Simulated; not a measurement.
# Simulated STM of Ag(100)-(3x1) missing row, part 3 of 3

What would an STM show on Ag(100)-(3x1) missing row at several biases?

Plane-wave DFT, PBEsol, built-in PAW (the session's first sound run).

So far, work function, upper face (eV): step 2 (relaxation) 4.21; step 3 (images and spectra) 4.22.

## Step 4: Another functional: hamiltonian.xc = "lda"

This step: plane-wave DFT, LDA, built-in PAW; Tersoff-Hamann images, but for the change named below.

The geometry is kept and the functional is LDA; other changes against the main runs: but for the change named below files.

Contents of input.yaml:

```yaml
crystal:
  lattice:
    - [8.6762002052, 0.0, 0.0]
    - [0.0, 2.8920667351, 0.0]
    - [0.0, 0.0, 23.135]
  atoms:
    - { symbol: Ag, position: [0.1666666667, 0.5, 0.3674086881] }
    - { symbol: Ag, position: [0.5000000017, 0.5, 0.3674086881] }
    - { symbol: Ag, position: [0.8333333317, 0.5, 0.3674086881] }
    - { symbol: Ag, position: [1.7e-09, 0.0, 0.455802896] }
    - { symbol: Ag, position: [0.3333333317, 0.0, 0.455802896] }
    - { symbol: Ag, position: [0.6666666667, 0.0, 0.455802896] }
    - { symbol: Ag, position: [0.1666666667, 0.5, 0.5401988691] }
    - { symbol: Ag, position: [0.505866516, 0.5, 0.5431971238] }
    - { symbol: Ag, position: [0.8274668173, 0.5, 0.5431971238] }
    - { symbol: Ag, position: [0.0032475755, 0.0, 0.6232183693] }
    - { symbol: Ag, position: [0.3300857579, 0.0, 0.6232183693] }
kpoints:
  mp_grid: { grid: [8, 20, 1] }
hamiltonian:
  xc: lda
scf:
  occupations: { method: fermi_dirac, width: 0.05 }
  convergence: { dr2_threshold: 1.0e-09 }
  n_extra_bands: 23
efield:
  axis: 3
  dipole_correction: true
  ramp_position: 0.97
  ramp_width: 0.06
output:
  band_densities: [{ e_range: [-1.0, 0] }, { e_range: [0, 1.0] }]
  write_potential: true
  write_density: true
  volumetric_format: npy
```

Started as:

```console
$ dft run input.yaml --threads 4 --pin off --max-ram 6144MiB --backend cpu --events-out ev --progress --plain --runs-dir out
```

Numbers of over 12 decimals in the logs are rounded to 6 here.

Log:

```text
[...]
Crystal: 11 atoms, lattice volume = 580.507 Å³
Basis set: ecut = 420 eV, 11365 PW (Γ)
Bands: 128, of which v1, the nominal top of the filled ones, is band 105 counted from 1 (104 counted from 0)
Symmetry: 4 space group operations
[...]
k-points: 55 of 160
[...]
SCF iter   1: F=—  HF=-82035.156720 eV  |F-HF|=—  |Δ(HF+E_count)|=         —  Δρ=7.28e-3  dr2=2.82e-1  ethr=1.77e-3  p=0.002 e·Å  D=6.36e-4 V/Å  ΔV_dip=-0.01 eV  dr2_dipole=6.39e-3  V_vac-E_F(+/−)=4.55/4.57 eV  ⟨swp⟩=7.1  Hψ=29051  notcnv=0  defer=402
[...]
SCF iter  10: F=-82035.086620 eV  HF=-82035.086620 eV  |F-HF|=8.73e-11  |Δ(HF+E_count)|=   1.25e-9  Δρ=1.32e-7  dr2=1.76e-10  ethr=1.00e-12  p=0.018 e·Å  D=5.63e-3 V/Å  ΔV_dip=-0.13 eV  dr2_dipole=7.79e-14  V_vac-E_F(+/−)=4.52/4.65 eV  ⟨swp⟩=16.4  Hψ=30015  notcnv=0
SCF 1 converged in 10 iterations: F = -82035.086620 eV  dr2 = 1.76e-10
[...]
SCF converged after 10 iterations
Free energy (F): -82035.086620 eV
[...]
Internal energy: -82035.055466 eV  (E = F + TS)
E sigma→0 (E₀):  -82035.071043 eV
Entropy (-TS):   -0.031154 eV (-2.832 meV/atom)
Fermi energy:    2.389616 eV
Dipole field:    D = 0.005625 V/Å  (p = 0.018046 e·Å, saw-weighted, corrected)
Work function:   Φ+ = 4.5205 eV   Φ− = 4.6506 eV
[...]
--- Band table (eV; the first three rows and the last of 55) ---
  k-point 0: bands = [... 101 lower, -0.3730, -0.3680, -0.2153, 0.1358, 0.8467, 2.3049, 2.4480, 3.0393, ... 19 higher]
  k-point 1: bands = [... 101 lower, -0.4051, -0.3915, -0.0331, 0.2804, 0.9343, 2.3876, 2.5173, 3.1275, ... 19 higher]
  k-point 2: bands = [... 101 lower, -0.3853, -0.3152, 0.2546, 0.5779, 1.1688, 2.6185, 2.7137, 3.3752, ... 19 higher]
  k-point 54: bands = [... 101 lower, 2.5970, 2.7128, 3.3609, 3.5024, 3.6381, 4.3504, 4.8901, 5.1125, ... 19 higher]
--- Band densities, each state counted as filled ---
  window                                       electrons  max residual (eV)  cut levels
  e_range: [-1, 0]                              3.012500             3.6e-6           0
  e_range: [0, 1]                               3.287500             4.1e-4           0
```

Wall time 97 s (4 threads of Intel Xeon Platinum 8559C (Emerald Rapids), shared host); peak memory 4.4 GiB; 6.3 min of CPU time.

This step gave:

* energy at zero smearing: -82035.0710 eV
* work function, upper face: 4.520 eV
* work function, lower face: 4.651 eV
* dipole along the normal: 0.01805 e·Å
* decay constant at -1 V: 1.221 Å⁻¹
* decay constant at +1 V: 1.044 Å⁻¹
* step between the vacuum levels: -0.1302 eV

The work function comes to 4.52 eV, +0.30 eV from the first level.

## Step 5: Another functional: hamiltonian.xc = "rpbe"

This step: plane-wave DFT, RPBE, built-in PAW; Tersoff-Hamann images, but for the change named below.

The geometry is kept and the functional is RPBE; other changes against the main runs: but for the change named below files.

input.yaml: that of step 4 with these lines changed.

```diff
@@ -20,3 +20,3 @@
 hamiltonian:
-  xc: lda
+  xc: rpbe
 scf:
```

Log:

```text
[...]
Crystal: 11 atoms, lattice volume = 580.507 Å³
Basis set: ecut = 420 eV, 11365 PW (Γ)
Bands: 128, of which v1, the nominal top of the filled ones, is band 105 counted from 1 (104 counted from 0)
Symmetry: 4 space group operations
[...]
k-points: 55 of 160
[...]
SCF iter   1: F=—  HF=-83581.408996 eV  |F-HF|=—  |Δ(HF+E_count)|=         —  Δρ=3.51e-3  dr2=8.14e-2  ethr=1.77e-3  p=0.002 e·Å  D=6.36e-4 V/Å  ΔV_dip=-0.01 eV  dr2_dipole=4.64e-3  V_vac-E_F(+/−)=4.02/4.03 eV  ⟨swp⟩=7.0  Hψ=28597  notcnv=0  defer=429
[...]
SCF iter  10: F=-83581.403588 eV  HF=-83581.403588 eV  |F-HF|=2.47e-10  |Δ(HF+E_count)|=   3.61e-9  Δρ=2.10e-7  dr2=4.61e-10  ethr=1.00e-12  p=0.015 e·Å  D=4.72e-3 V/Å  ΔV_dip=-0.11 eV  dr2_dipole=1.37e-13  V_vac-E_F(+/−)=3.91/4.02 eV  ⟨swp⟩=15.7  Hψ=29413  notcnv=0
SCF 1 converged in 10 iterations: F = -83581.403588 eV  dr2 = 4.61e-10
[...]
SCF converged after 10 iterations
Free energy (F): -83581.403588 eV
[...]
Internal energy: -83581.372788 eV  (E = F + TS)
E sigma→0 (E₀):  -83581.388188 eV
Entropy (-TS):   -0.030800 eV (-2.800 meV/atom)
Fermi energy:    3.008799 eV
Dipole field:    D = 0.004721 V/Å  (p = 0.015147 e·Å, saw-weighted, corrected)
Work function:   Φ+ = 3.9118 eV   Φ− = 4.0211 eV
[...]
--- Band table (eV; the first three rows and the last of 55) ---
  k-point 0: bands = [... 101 lower, 0.0955, 0.1020, 0.4003, 0.7440, 1.4676, 2.9217, 3.0666, 3.6485, ... 19 higher]
  k-point 1: bands = [... 101 lower, 0.0658, 0.1195, 0.5577, 0.8777, 1.5529, 3.0022, 3.1354, 3.7350, ... 19 higher]
  k-point 2: bands = [... 101 lower, 0.1276, 0.2059, 0.8442, 1.1696, 1.7839, 3.2282, 3.3311, 3.9788, ... 19 higher]
  k-point 54: bands = [... 101 lower, 3.2014, 3.3257, 3.9777, 4.1165, 4.2500, 4.9951, 5.5493, 5.7798, ... 19 higher]
--- Band densities, each state counted as filled ---
  window                                       electrons  max residual (eV)  cut levels
  e_range: [-1, 0]                              2.887500             4.2e-6           0
  e_range: [0, 1]                               3.337500             3.4e-4           0
```

Run time: 95 s. Hardware: 4 threads; peak memory 4.4 GiB; 6.1 min of CPU time.

This step gave:

```
energy at zero smearing        : -83581.3882 eV
work function, upper face      : 3.912 eV
work function, lower face      : 4.021 eV
dipole along the normal        : 0.01515 e·Å
decay constant at -1 V         : 1.128 Å⁻¹
decay constant at +1 V         : 0.9361 Å⁻¹
step between the vacuum levels : -0.1092 eV
```

The work function comes to 3.91 eV, -0.31 eV from the first level.

## Step 6: Varying the input

This step: plane-wave DFT, PBEsol, built-in PAW; Tersoff-Hamann images.

A run with a changed input: it repeats the earlier run that gave the images with kpoints.mp_grid.grid from [8, 20, 1] to [2, 5, 1]; its output block differs too.

input.yaml: that of step 5 with these lines changed.

```diff
@@ -18,5 +18,5 @@
 kpoints:
-  mp_grid: { grid: [8, 20, 1] }
+  mp_grid: { grid: [2, 5, 1] }
 hamiltonian:
-  xc: rpbe
+  xc: pbesol
 scf:
```

Log:

```text
[...]
Crystal: 11 atoms, lattice volume = 580.507 Å³
Basis set: ecut = 420 eV, 11365 PW (Γ)
Bands: 128, of which v1, the nominal top of the filled ones, is band 105 counted from 1 (104 counted from 0)
Symmetry: 4 space group operations
[...]
k-points: 6 of 10
[...]
SCF iter   1: F=—  HF=-82741.001766 eV  |F-HF|=—  |Δ(HF+E_count)|=         —  Δρ=5.08e-3  dr2=1.59e-1  ethr=1.77e-3  p=0.002 e·Å  D=6.36e-4 V/Å  ΔV_dip=-0.01 eV  dr2_dipole=2.61e-3  V_vac-E_F(+/−)=4.49/4.51 eV  ⟨swp⟩=6.8  Hψ=3082  notcnv=0  defer=47
[...]
SCF iter  12: F=-82740.966154 eV  HF=-82740.966154 eV  |F-HF|=6.84e-10  |Δ(HF+E_count)|=   5.76e-9  Δρ=2.98e-7  dr2=7.09e-10  ethr=1.00e-12  p=0.017 e·Å  D=5.23e-3 V/Å  ΔV_dip=-0.12 eV  dr2_dipole=8.01e-11  V_vac-E_F(+/−)=4.35/4.47 eV  ⟨swp⟩=14.8  Hψ=3586  notcnv=0
SCF 1 converged in 12 iterations: F = -82740.966154 eV  dr2 = 7.09e-10
[...]
SCF converged after 12 iterations
Free energy (F): -82740.966154 eV
[...]
Internal energy: -82740.930488 eV  (E = F + TS)
E sigma→0 (E₀):  -82740.948321 eV
Entropy (-TS):   -0.035666 eV (-3.242 meV/atom)
Fermi energy:    2.518484 eV
Dipole field:    D = 0.005221 V/Å  (p = 0.016750 e·Å, saw-weighted, corrected)
Work function:   Φ+ = 4.3529 eV   Φ− = 4.4737 eV
[...]
--- Band table (eV; the first three rows and the last of 6) ---
  k-point 0: bands = [... 101 lower, -0.0683, -0.0611, 0.0751, 0.4474, 1.1712, 2.5884, 2.7596, 3.3677, ... 19 higher]
  k-point 1: bands = [... 101 lower, 0.3079, 0.3193, 1.2603, 1.6471, 2.2338, 3.6767, 3.7078, 4.5337, ... 19 higher]
  k-point 2: bands = [... 101 lower, 2.2563, 2.3720, 3.2510, 3.9426, 4.4208, 4.6343, 5.9373, 5.9784, ... 19 higher]
  k-point 5: bands = [... 101 lower, 2.0385, 2.5473, 3.9546, 4.3558, 4.7014, 4.9485, 5.0733, 5.4545, ... 19 higher]
--- Band densities, each state counted as filled ---
  window                                       electrons  max residual (eV)  cut levels
  e_range: [-1, 0]                              3.000000             2.2e-6           0
  e_range: [0, 1]                               2.800000             5.2e-5           0
```

It took 13 s on 4 threads; peak memory 1.7 GiB; 48 s of CPU time.

```
                      quantity  this run  earlier run  difference
work function, upper face (eV)     4.353        4.220        0.13
work function, lower face (eV)     4.474        4.352        0.12
 dipole along the normal (e·Å)   0.01675      0.01835     -0.0016
  decay constant at -1 V (Å⁻¹)     1.217        1.180       0.037
  decay constant at +1 V (Å⁻¹)     1.005       0.9961      0.0092
```

What moves beyond 0.01 in its unit (for the dipole 0.5 % and 5e-5 e·Å): dipole along the normal (-0.0016 e·Å), work function, upper face (+0.133 eV), work function, lower face (+0.122 eV) and decay constant at -1 V (+0.0368 Å⁻¹).

The change shows in the results, which are not taken further.

## Step 7: A changed input: efield.amplitude = 0.02 and efield.ramp_width = 0.15

Another changed input: it repeats the earlier run that gave the images with efield.amplitude to 0.02 and efield.ramp_width from 0.06 to 0.15; its output block differs too.

input.yaml: that of step 6 with these lines changed.

```diff
@@ -18,3 +18,3 @@
 kpoints:
-  mp_grid: { grid: [2, 5, 1] }
+  mp_grid: { grid: [8, 20, 1] }
 hamiltonian:
@@ -29,3 +29,4 @@
   ramp_position: 0.97
-  ramp_width: 0.06
+  ramp_width: 0.15
+  amplitude: 0.02
 output:
```

Log:

```text
[...]
Crystal: 11 atoms, lattice volume = 580.507 Å³
Basis set: ecut = 420 eV, 11365 PW (Γ)
Bands: 128, of which v1, the nominal top of the filled ones, is band 105 counted from 1 (104 counted from 0)
Symmetry: 4 space group operations
[...]
k-points: 55 of 160
[...]
SCF iter   1: F=—  HF=-82743.993911 eV  |F-HF|=—  |Δ(HF+E_count)|=         —  Δρ=4.02e-2  dr2=1.09e1  ethr=3.10e-3  p=0.023 e·Å  D=7.17e-3 V/Å  ΔV_dip=-0.17 eV  dr2_dipole=2.14e-3  V_vac-E_F(+/−)=4.82/4.60 eV  ⟨swp⟩=7.3  Hψ=29313  notcnv=0  defer=318
[...]
SCF iter  12: F=-82740.907463 eV  HF=-82740.907463 eV  |F-HF|=3.49e-10  |Δ(HF+E_count)|=  8.29e-10  Δρ=2.74e-7  dr2=4.96e-10  ethr=1.00e-12  p=0.043 e·Å  D=1.33e-2 V/Å  ΔV_dip=-0.31 eV  dr2_dipole=5.95e-11  V_vac-E_F(+/−)=4.34/4.27 eV  ⟨swp⟩=15.9  Hψ=29928  notcnv=0
SCF 1 converged in 12 iterations: F = -82740.907463 eV  dr2 = 4.96e-10
[...]
SCF converged after 12 iterations
Free energy (F): -82740.907463 eV
[...]
Internal energy: -82740.876481 eV  (E = F + TS)
E sigma→0 (E₀):  -82740.891972 eV
Entropy (-TS):   -0.030982 eV (-2.817 meV/atom)
Fermi energy:    2.658268 eV
Dipole field:    D = 0.013290 V/Å  (p = 0.042636 e·Å, saw-weighted, corrected)
Work function:   not extracted (applied field tilts the vacuum); planar V_es + V_field profile in the machine report
[...]
--- Band table (eV; the first three rows and the last of 55) ---
  k-point 0: bands = [... 101 lower, -0.1311, -0.1250, 0.0528, 0.4000, 1.1151, 2.5743, 2.7238, 3.3057, ... 19 higher]
  k-point 1: bands = [... 101 lower, -0.1616, -0.1427, 0.2313, 0.5438, 1.2026, 2.6571, 2.7933, 3.3940, ... 19 higher]
  k-point 2: bands = [... 101 lower, -0.1419, -0.0648, 0.5207, 0.8424, 1.4374, 2.8883, 2.9905, 3.6421, ... 19 higher]
  k-point 54: bands = [... 101 lower, 2.8601, 2.9772, 3.6142, 3.7539, 3.8840, 4.6193, 5.1577, 5.4003, ... 19 higher]
--- Band densities, each state counted as filled ---
  window                                       electrons  max residual (eV)  cut levels
  e_range: [-1, 0]                              2.962500             4.7e-6           0
  e_range: [0, 1]                               3.287500             3.0e-4           0
```

Elapsed: 1.9 min, on 4 threads; peak memory 4.4 GiB.

This step gave:

```yaml
energy_at_zero_smearing: -82740.8920 eV
dipole_along_the_normal: 0.04264 e·Å
decay_constant_at_minus_1_v: 1.188 Å⁻¹
decay_constant_at_plus_1_v: 1.005 Å⁻¹
```

```
                     quantity  this run  earlier run  difference
dipole along the normal (e·Å)   0.04264      0.01835       0.024
 decay constant at -1 V (Å⁻¹)     1.188        1.180      0.0076
 decay constant at +1 V (Å⁻¹)     1.005       0.9961      0.0089
```

The applied field differs between the two, so the dipoles differ in any case.

## Step 8: What came out

```yaml
work_function: 4.22 eV
filled_states_sample_bias_minus_0p3_v_setpoint_the_mean_density_at_4_a: corrugation 1.0 Å, highest 1.4 Å off the nearest upper atom (Ag)
filled_states_sample_bias_minus_1_v_setpoint_the_mean_density_at_4_a: corrugation 0.84 Å, highest 1.3 Å off the nearest upper atom (Ag)
filled_states_sample_bias_minus_2_v_setpoint_the_mean_density_at_4_a: corrugation 0.86 Å, highest 1.4 Å off the nearest upper atom (Ag)
empty_states_sample_bias_plus_0p3_v_setpoint_the_mean_density_at_4_a: corrugation 0.88 Å, highest over Ag
empty_states_sample_bias_plus_1_v_setpoint_the_mean_density_at_4_a: corrugation 0.88 Å, highest 1.4 Å off the nearest upper atom (Ag)
empty_states_sample_bias_plus_2_v_setpoint_the_mean_density_at_4_a: corrugation 0.87 Å, highest 0.8 Å off the nearest upper atom (Ag)
```

The bright spots lie over a site between the upper atoms in the filled states and over Ag or, by bias and height, over a site between the upper atoms or, by bias and height, over a point to the side of Ag in the empty states, with corrugations from 0.84 to 1.0 Å. Between 3 and 5 Å the density falls as exp(−2κz) with κ from 0.92 to 1.20 Å⁻¹, so the current drops by a factor of 6.3 to 11 per ångström. The Tersoff-Hamann model takes an s-wave tip and leaves out forces between tip and sample. Images nearer than 3 Å are at the edge of what it can describe. The in-plane cell was held at the value typed in, not relaxed. Spin-orbit coupling is left out, which matters for the bands of elements this heavy.

[Logs are printed without paths, hosts, clocks, repeated set-up lines and the standing remarks that a program may print on its own settings, such as how far it seeks lower states.]

[Hosts, paths, dates, database ids (printed as entryN), source tags and the programs' standing remarks are cut or masked in the printed files.]
